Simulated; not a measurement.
## 3-layer 1T-CdCl2 (AA) in a perpendicular field

Wanted: the out-of-plane response of the 3-layer 1T-CdCl2 (AA). A positive field points along +c.

Method: plane-wave DFT, PBE-D3(BJ), built-in PAW.

This is a report of a sequence of runs, with most program output left out.

## 1. Set-up

The cell holds 9 atoms: 6 Cl and 3 Cd. Its edges and angles: a = 3.910 Å, b = 3.910 Å, c = 54.167 Å, α = 90.0°, β = 90.0°, γ = 120.0°. Regions: layer 1: 1T-CdCl2, 3 atoms (2 Cl and 1 Cd); layer 2: 1T-CdCl2, 3 atoms (2 Cl and 1 Cd); layer 3: 1T-CdCl2, 3 atoms (2 Cl and 1 Cd). Vacuum lies along c.

## 2. Relaxing the slab

The starting cell is a guess, so the in-plane lattice and the atoms are relaxed first, with the slab cut off from its images along the normal.

input.yaml

```yaml
crystal:
  lattice:
    - [3.91, 0.0, 0.0]
    - [-1.955, 3.3861593288, 0.0]
    - [0.0, 0.0, 54.1665631442]
  atoms:
    - { symbol: Cl, position: [0.6666666667, 0.3333333333, 0.3932315208] }
    - { symbol: Cd, position: [0.0, 0.0, 0.4097440543] }
    - { symbol: Cl, position: [0.3333333333, 0.6666666667, 0.4262565878] }
    - { symbol: Cl, position: [0.6666666667, 0.3333333333, 0.4834874665] }
    - { symbol: Cd, position: [0.0, 0.0, 0.5] }
    - { symbol: Cl, position: [0.3333333333, 0.6666666667, 0.5165125335] }
    - { symbol: Cl, position: [0.6666666667, 0.3333333333, 0.5737434122] }
    - { symbol: Cd, position: [0.0, 0.0, 0.5902559457] }
    - { symbol: Cl, position: [0.3333333333, 0.6666666667, 0.6067684792] }
  periodic: [true, true, false]
kpoints:
  mp_grid: { grid: [12, 12, 1] }
hamiltonian:
  xc: pbe
  dispersion: d3bj
scf:
  occupations: { method: fermi_dirac, width: 0.05 }
  convergence: { dr2_threshold: 1.0e-09 }
relax:
  f_tol: 0.004
  max_steps: 90
  cell: {}
output:
  write_potential: true
  write_density: true
  volumetric_format: npy
```

Started as:

```console
> dft run input.yaml --threads 4 --pin off --max-ram 8192MiB --backend cpu --events-out ev --progress --plain --runs-dir out
```

The job ended after 5.4 min (4 threads of Intel Xeon at 2.50GHz (Skylake/Cascade Lake), shared host; peak memory 1.7 GiB; 20 min of CPU time).

The steps of the relaxation:

```csv
step,energy less that of the first step (eV),largest force component (eV/Å),volume (Å³)
1,0.0000,3.9313,717.16
2,-3.9915,1.8887,741.37
3,-5.1570,0.7447,740.13
4,-5.3774,0.2643,738.58
5,-5.4847,0.0973,735.37
6,-5.5713,0.0631,724.21
7,-5.6273,0.0584,709.74
8,-5.6564,0.0426,698.77
9,-5.6625,0.0168,694.59
10,-5.6630,0.0275,696.61
11,-5.6633,0.0109,695.96
12,-5.6634,0.0007,696.14
13*,-5.6622,0.0007,696.14
```

Relaxation steps marked * repeat the geometry before them on a plane-wave basis chosen anew for their cell, so energy and pressure can jump there.

Forces are held to the 12 operations that the run works with; a distortion that breaks them can't arise in this run.

```csv
cell as run,before,after,change
a (Å),3.910,3.852,-1.5 %
b (Å),3.910,3.852,-1.5 %
```

The atoms that moved most (Å, along periodic axes as changes of fractional coordinates times the final cell, across vacuum about the mean position):

```csv
atom,dx,dy,dz,length
Cl9,0.000,0.000,1.531,1.531
Cl1,0.000,0.000,-1.531,1.531
Cd2,0.000,0.000,-0.972,0.972
Cd8,0.000,0.000,0.972,0.972
Cl6,0.000,0.000,0.550,0.550
Cl4,0.000,0.000,-0.550,0.550
Cl7,0.000,0.000,0.422,0.422
Cl3,0.000,0.000,-0.422,0.422
```

Numbers from this step:

- gap on the k-mesh: 3.680 eV

The lattice constant a goes from 3.910 to 3.852 Å.

## 3. Atoms held, field 0, start network

A sawtooth potential applies the field, turning back in the middle of the vacuum. With the dipole correction the typed value is the field outside the slab. The induced dipole is small, so the SCF threshold is tight.

The cell differs from the one that the last finished run ended in (c 54.167 → 32.629 Å).

input.yaml

```yaml
crystal:
  lattice:
    - [3.8522667191, 0.0, 0.0]
    - [-1.9261333596, 3.3361608409, 0.0]
    - [0.0, 0.0, 32.6290722407]
  atoms:
    - { symbol: Cl, position: [0.6666666667, 0.3333333333, 0.2758276403] }
    - { symbol: Cd, position: [0.0, 0.0, 0.32037065] }
    - { symbol: Cl, position: [0.3333333333, 0.6666666667, 0.3646565309] }
    - { symbol: Cl, position: [0.6666666667, 0.3333333333, 0.4557193689] }
    - { symbol: Cd, position: [0.0, 0.0, 0.5] }
    - { symbol: Cl, position: [0.3333333333, 0.6666666667, 0.5442806311] }
    - { symbol: Cl, position: [0.6666666667, 0.3333333333, 0.6353434691] }
    - { symbol: Cd, position: [0.0, 0.0, 0.67962935] }
    - { symbol: Cl, position: [0.3333333333, 0.6666666667, 0.7241723597] }
kpoints:
  mp_grid: { grid: [12, 12, 1] }
  band_path:
    path: [[0, 0, 0], [0.5, 0, 0], [0.33333333, 0.33333333, 0], [0, 0, 0]]
    npoints: 16
hamiltonian:
  xc: pbe
  dispersion: d3bj
scf:
  occupations: { method: fermi_dirac, width: 0.02585 }
  convergence: { dr2_threshold: 1.0e-10 }
efield:
  axis: 3
  dipole_correction: true
  ramp_position: 0.97
  ramp_width: 0.06
  amplitude: 0
output:
  dos: { projected: true, e_range: [-6, 5] }
  write_potential: true
  write_density: true
  volumetric_format: npy
  elf: true
```

Wall time 46 s (4 threads); peak memory 1.5 GiB.

Numbers from this step:

```
dipole along the normal            : -1.27e-6 e·Å
gap along the path                 : 3.680 eV
smallest direct gap along the path : 3.680 eV
ionisation energy, upper face      : 7.981 eV
electron affinity, upper face      : 4.301 eV
gap, the smaller of path and mesh  : 3.680 eV
```

Running mean over a fixed 2.8 Å (it still follows the layers) of the planar mean; the ramp of the sawtooth is left out. Table of electron's electrostatic potential energy less the Fermi level by z:

z (Å), electron's electrostatic potential energy less the Fermi level (eV) and a bar from the least value:
```
        4       6.09 ##############################
        5       6.09 ##############################
        6       6.08 ##############################
        7       5.60 #############################
        8       2.32 ###################
        9      -1.16 ########
       10      -3.76 
       11      -3.71 
       12      -0.87 #########
       13       1.89 #################
       14       1.45 ################
       15      -1.73 ######
       16      -3.87 
       17      -3.55 #
       18      -0.37 ###########
       19       2.06 ##################
       20       1.12 ###############
       21      -2.23 #####
       22      -3.86 
       23      -3.24 ##
       24       0.20 ############
       25       3.73 #######################
       26       5.95 ##############################
       27       6.09 ##############################
       28       6.09 ##############################
       29       6.09 ##############################
```

The density of states has structure finer than the step of the table below, so its rows give means over 0.25 eV, whole bins alone (the curve runs from -6 to 3.79 eV). Peaks (eV: height): -5.040: 32.5, -2.420: 18.9, -2.140: 27.1, -2.090: 39.4, -1.970: 53.3, -1.920: 40.7, 3.240: 18.0.

Table of density of states by energy, zero at the Fermi level of the run, which the smearing sets inside the gap; means over each step:

```csv
energy (eV),density of states (states/eV a cell)
-5.50,0
-5.25,0.0795
-5.00,13.7
-4.75,7.43
-4.50,4.14
-4.25,6.10
-4.00,6.76
-3.75,6.95
-3.50,10.1
-3.25,13.9
-3.00,12.2
-2.75,8.42
-2.50,9.61
-2.25,15.5
-2.00,29.7
-1.75,0.143
-1.50,0
-1.25,0
-1.00,0
-0.75,0
-0.50,0
-0.25,0
0.00,0
0.25,0
0.50,0
0.75,0
1.00,0
1.25,0
1.50,0
1.75,0.0229
2.00,0.245
2.25,0.547
2.50,0.902
2.75,1.94
3.00,8.54
3.25,10.2
3.50,1.32
```

Projected DOS per atom over height of the atomic layer and energy from the Fermi level. Layers: Cl Cd Cl Cl Cd Cl Cl Cd Cl from below.

Values in states/eV, 22 rows by 9 columns, each cell a mean:
```
0.05 0.20 0.05 0.04 0.18 0.04 0.05 0.20 0.05
0.53 2.04 0.53 0.53 2.03 0.53 0.53 2.04 0.53
0.11 0.38 0.11 0.12 0.43 0.12 0.11 0.38 0.11
0.03 0.12 0.03 0.02 0.08 0.02 0.03 0.12 0.03
0.00 0.02 0.00 0.01 0.03 0.01 0.00 0.02 0.00
0.00 0.00 0.00 0.00 0.00 0.00 0.00 0.00 0.00
0.00 0.00 0.00 0.00 0.00 0.00 0.00 0.00 0.00
0.00 0.00 0.00 0.00 0.00 0.00 0.00 0.00 0.00
0.00 0.00 0.00 0.00 0.00 0.00 0.00 0.00 0.00
0.00 0.00 0.00 0.00 0.00 0.00 0.00 0.00 0.00
0.00 0.00 0.00 0.00 0.00 0.00 0.00 0.00 0.00
0.00 0.00 0.00 0.00 0.00 0.00 0.00 0.00 0.00
0.90 0.12 1.04 1.26 0.14 1.26 1.04 0.12 0.90
3.29 0.36 3.08 2.78 0.32 2.78 3.08 0.36 3.29
1.55 0.06 1.25 1.36 0.08 1.36 1.25 0.06 1.55
2.20 0.07 2.16 2.05 0.07 2.05 2.16 0.07 2.20
1.40 0.07 1.50 1.64 0.08 1.64 1.50 0.07 1.40
1.02 0.06 1.11 1.04 0.06 1.04 1.11 0.06 1.02
0.66 0.18 0.66 0.68 0.13 0.68 0.66 0.18 0.66
1.24 1.11 1.41 1.36 1.10 1.36 1.41 1.11 1.24
0.01 0.01 0.02 0.08 0.07 0.08 0.02 0.01 0.01
0.00 0.00 0.00 0.00 0.00 0.00 0.00 0.00 0.00
```
Columns: height of the atomic layer (Å) from 9 to 23.6 (not evenly spaced); rows upwards: energy from the Fermi level (eV) from -5.96 to 3.76.

Electronic bands along the path, in eV, zero at the Fermi level of the run, which the smearing sets inside the gap:

```csv
point,band 48,band 49,band 50,band 51,band 52,band 53,band 54,band 55
Γ,-1.92,-1.92,-1.89,-1.89,1.79,2.12,2.53,4.36
halfway,-2.04,-1.97,-1.96,-1.91,2.90,3.01,3.13,5.24
M,-2.07,-2.06,-1.98,-1.91,2.85,2.91,3.01,5.08
halfway,-2.15,-2.14,-2.00,-1.96,3.21,3.22,3.23,5.64
K,-2.19,-2.19,-1.99,-1.99,3.31,3.44,3.57,6.40
halfway,-2.22,-2.18,-1.98,-1.92,3.16,3.18,3.20,5.84
Γ,-1.92,-1.92,-1.89,-1.89,1.79,2.12,2.53,4.36
```

ELF in the ca plane at fractional y = 0.000, with atoms of Cd within 0.2 Å of it. It is the smooth field of the valence electrons, not physical close to the nuclei.

Ten even steps from '0' (0.00) to '9' (0.87), each cell a mean:
```
00000000000000000000014786410000000001478641
00000000000000000001112454211100000111245421
00000000000000000134421121124420002442112112
00000000000000002467763101367751015776310136
00000000000000013578875101578861026887510157
00000000000000012578874101478751016887410147
00000000000000001356642111246640014664211124
00000000000000000012211232112210001221133211
00000000000000000000013565310000000001356531
00000000000000000000024797420000000002479742
```
Columns run along c (16.0 Å, from fractional 0.05 to 0.54 of the cell), rows up along a (3.9 Å). Atoms in or near the plane, at fractional coordinates: Cd at (0.32, 0.00), Cd at (0.50, 0.00).

Electrostatic potential energy in the ca plane at fractional y = 0.000, with atoms of Cd within 0.2 Å of it. With pseudopotentials it is smooth inside the atoms' cores, unlike the true potential.

Values in eV, 6 rows by 16 columns, each cell a mean:
```
  6   6   6   6   6   6   6   0 -22 -18   3   6   5  -3 -24 -13
  6   6   6   6   6   6   6   3  -5  -3   4   6   5   2  -7  -2
  6   6   6   6   6   6   5   2   3   3   2   5   4   2   3   2
  6   6   6   6   6   6   5   2   2   2   3   5   5   2   2   2
  6   6   6   6   6   6   6   2 -11  -8   4   6   5   1 -13  -5
  6   6   6   6   6   6   6   0 -23 -20   2   6   5  -4 -25 -16
```
Columns run along c (16.0 Å, from fractional 0.05 to 0.54 of the cell; values clipped at the 3rd and 97th percentile), rows up along a (3.9 Å). Atoms in or near the plane, at fractional coordinates: Cd at (0.32, 0.00), Cd at (0.50, 0.00).

Valence density in the ca plane at fractional y = 0.000, with atoms of Cd within 0.2 Å of it. It is the smooth field of the valence electrons, not physical close to the nuclei.

Ten steps, logarithmic in the rise over the least value, from '0' (0 e/Å³) to '9' (24 e/Å³), each cell a mean:
```
00000000000000000000015898510000000001589851
00000000000000000000013565210000000001356521
00000000000000000000011121110000000001112111
00000000000000000001111000111100000111100011
00000000000000000001111000111100000111100011
00000000000000000001111000111100000111100011
00000000000000000000111111111000000011111111
00000000000000000000012343110000000001134311
00000000000000000000014786410000000001478741
00000000000000000000025898520000000002589851
```
Columns run along c (16.0 Å, from fractional 0.05 to 0.54 of the cell), rows up along a (3.9 Å). Atoms in or near the plane, at fractional coordinates: Cd at (0.32, 0.00), Cd at (0.50, 0.00).

The gap is 3.68 eV, with the valence edge 7.98 eV and the conduction edge 4.30 eV under the upper vacuum level.

## 4. Atoms held, field 0.1 V/Å

Changes to input.yaml since step 3:

```diff
@@ -29,7 +29,6 @@
   dipole_correction: true
-  ramp_position: 0.97
-  ramp_width: 0.06
-  amplitude: 0
+  ramp_position: 0.9608
+  ramp_width: 0.0785
+  amplitude: 0.1
 output:
-  dos: { projected: true, e_range: [-6, 5] }
   write_potential: true
@@ -37,2 +36 @@
   volumetric_format: npy
-  elf: true
```

The job ended after 52 s (4 threads; peak memory 1.3 GiB).

The dipole is 0.0843 e·Å, and the gap 3.456 eV.

## 5. Atoms held, field -0.1 V/Å

Changes to input.yaml since step 4:

```diff
@@ -31,3 +31,3 @@
   ramp_width: 0.0785
-  amplitude: 0.1
+  amplitude: -0.1
 output:
```

Wall time 58 s (4 threads); peak memory 1.3 GiB.

The dipole is -0.0843 e·Å, and the gap 3.456 eV.

## 6. Atoms held, field 0.2 V/Å

Changes to input.yaml since step 5:

```diff
@@ -31,3 +31,3 @@
   ramp_width: 0.0785
-  amplitude: -0.1
+  amplitude: 0.2
 output:
```

Elapsed: 55 s, on 4 threads; peak memory 1.3 GiB; 3.5 min of CPU time.

The dipole is 0.169 e·Å, and the gap 3.129 eV.

## 7. Single point, field 0.3 V/Å

Changes to input.yaml since step 6:

```diff
@@ -29,5 +29,5 @@
   dipole_correction: true
-  ramp_position: 0.9608
-  ramp_width: 0.0785
-  amplitude: 0.2
+  ramp_position: 0.9586
+  ramp_width: 0.0829
+  amplitude: 0.3
 output:
```

It took 56 s on 4 threads; peak memory 1.3 GiB.

The dipole is 0.253 e·Å, and the gap 2.767 eV.

## 8. Response, atoms held

This step: plane-wave DFT, PBE-D3(BJ), built-in PAW; response to a field along the normal, atoms held.

The dipoles give the slope, and the difference of two potentials shows where the field is screened.

Numbers from this step:

| Quantity | Value |
| --- | --- |
| equivalent conductor thickness p/(ε₀AE) | 11.87 Å |
| distance between the outer atoms | 14.63 Å |

The dipole of the cell by applied field:

```csv
applied field (V/Å),dipole of the cell (e·Å)
-0.100,-0.0843
0.000,-1.3e-6
0.100,0.0843
0.200,0.169
0.300,0.253
```

Local field over the applied field, running mean. From the potentials at -0.1 and 0.1 V/Å; running mean over 2.8 Å. The local field over applied field by z:

```csv
z (Å),local field over applied field
5,0.998
6,0.981
7,0.862
8,0.589
9,0.329
10,0.203
11,0.210
12,0.335
13,0.465
14,0.447
15,0.297
16,0.198
17,0.219
18,0.358
19,0.472
20,0.432
21,0.277
22,0.195
23,0.231
24,0.414
25,0.698
26,0.928
27,0.992
28,0.999
```

Electrons, planar mean, per unit field. The induced electron density by z:

```csv
z (Å),induced electron density (e/Å³ per V/Å)
4.5,1.0e-6
5.0,4.1e-6
5.5,1.6e-5
6.0,5.8e-5
6.5,2.0e-4
7.0,6.2e-4
7.5,0.00168
8.0,0.00327
8.5,0.00257
9.0,8.7e-4
9.5,-1.7e-4
10.0,-7.8e-4
10.5,1.1e-4
11.0,7.9e-4
11.5,-7.1e-5
12.0,-0.00118
12.5,-0.00278
13.0,-0.00209
13.5,6.7e-4
14.0,0.00290
14.5,0.00201
15.0,5.3e-4
15.5,-4.8e-4
16.0,-6.0e-4
16.5,4.0e-4
17.0,7.0e-4
17.5,-3.0e-4
18.0,-0.00162
18.5,-0.00299
19.0,-0.00140
19.5,0.00144
20.0,0.00303
20.5,0.00158
21.0,2.9e-4
21.5,-7.2e-4
22.0,-3.9e-4
22.5,6.4e-4
23.0,5.0e-4
23.5,-5.5e-4
24.0,-0.00205
24.5,-0.00348
25.0,-0.00210
25.5,-8.1e-4
26.0,-2.7e-4
26.5,-8.0e-5
27.0,-2.2e-5
27.5,-5.8e-6
28.0,-1.5e-6
```

The smaller of the gaps on the path and on the k-mesh, counted as 0 under 0.03 eV; in a wide-gap layer a fall can come from a state in the tilted vacuum. Table of gap by applied field:

```csv
applied field (V/Å),gap (eV)
-0.100,3.46
0.000,3.68
0.100,3.46
0.200,3.13
0.300,2.77
```

By hand: between -0.1 and 0.1 V/Å the dipole changes by 0.1686 e·Å, a slope of 0.8430 e·Å²/V. A perfect conductor of thickness t has p = ε₀AEt, so t = 180.95 × 0.8430 / 12.852 = 11.87 Å (e/ε₀ = 180.95 V·Å, A in Å²).

The induced dipole is that of a conductor 11.87 Å thick.

## 9. What came out

| Item | Value |
| --- | --- |
| gap without field | 3.68 eV |
| ionisation energy, upper face | 7.98 eV |
| electron affinity, upper face | 4.30 eV |
| equivalent conductor thickness, atoms held | 11.9 Å |

**Reading.** The induced dipole equals that of a perfect conductor 11.87 Å thick, while the outer atoms lie 14.63 Å apart; an out-of-plane ε follows only once a thickness t is chosen, by 1 − 1/ε = 11.87 Å / t. The gap goes from 3.68 eV to 2.77 eV at 0.3 V/Å. In a field the lowest empty level of a wide-gap layer can be a state in the vacuum, whose place depends on the cell. With the field reversed the gap is 3.46 eV at -0.1 V/Å. Semilocal functionals give gaps that are too small, and excitons are not included. Atoms moved by up to 1.5 Å in the relaxation, so the end structure is to be read from its coordinates and not from the name. Spin-orbit coupling is left out, which matters for the bands of elements this heavy.

[Logs are printed without paths, hosts, clocks, repeated set-up lines and the standing remarks that a program may print on its own settings, such as how far it seeks lower states.]

[Hosts, paths, dates, database ids (printed as entryN), source tags and the programs' standing remarks are cut or masked in the printed files.]

[Maps of the electrostatic potential energy from the program leave out the sawtooth potential of an applied field or a dipole correction, so their vacuum need not be flat; planar profiles and work functions include it.]

[The density of states shown here was stored with 400 of the rows of the run's finer table, so its peaks can read low, often by over a quarter, or be missed, and its means over a window can be off by a tenth or more.]
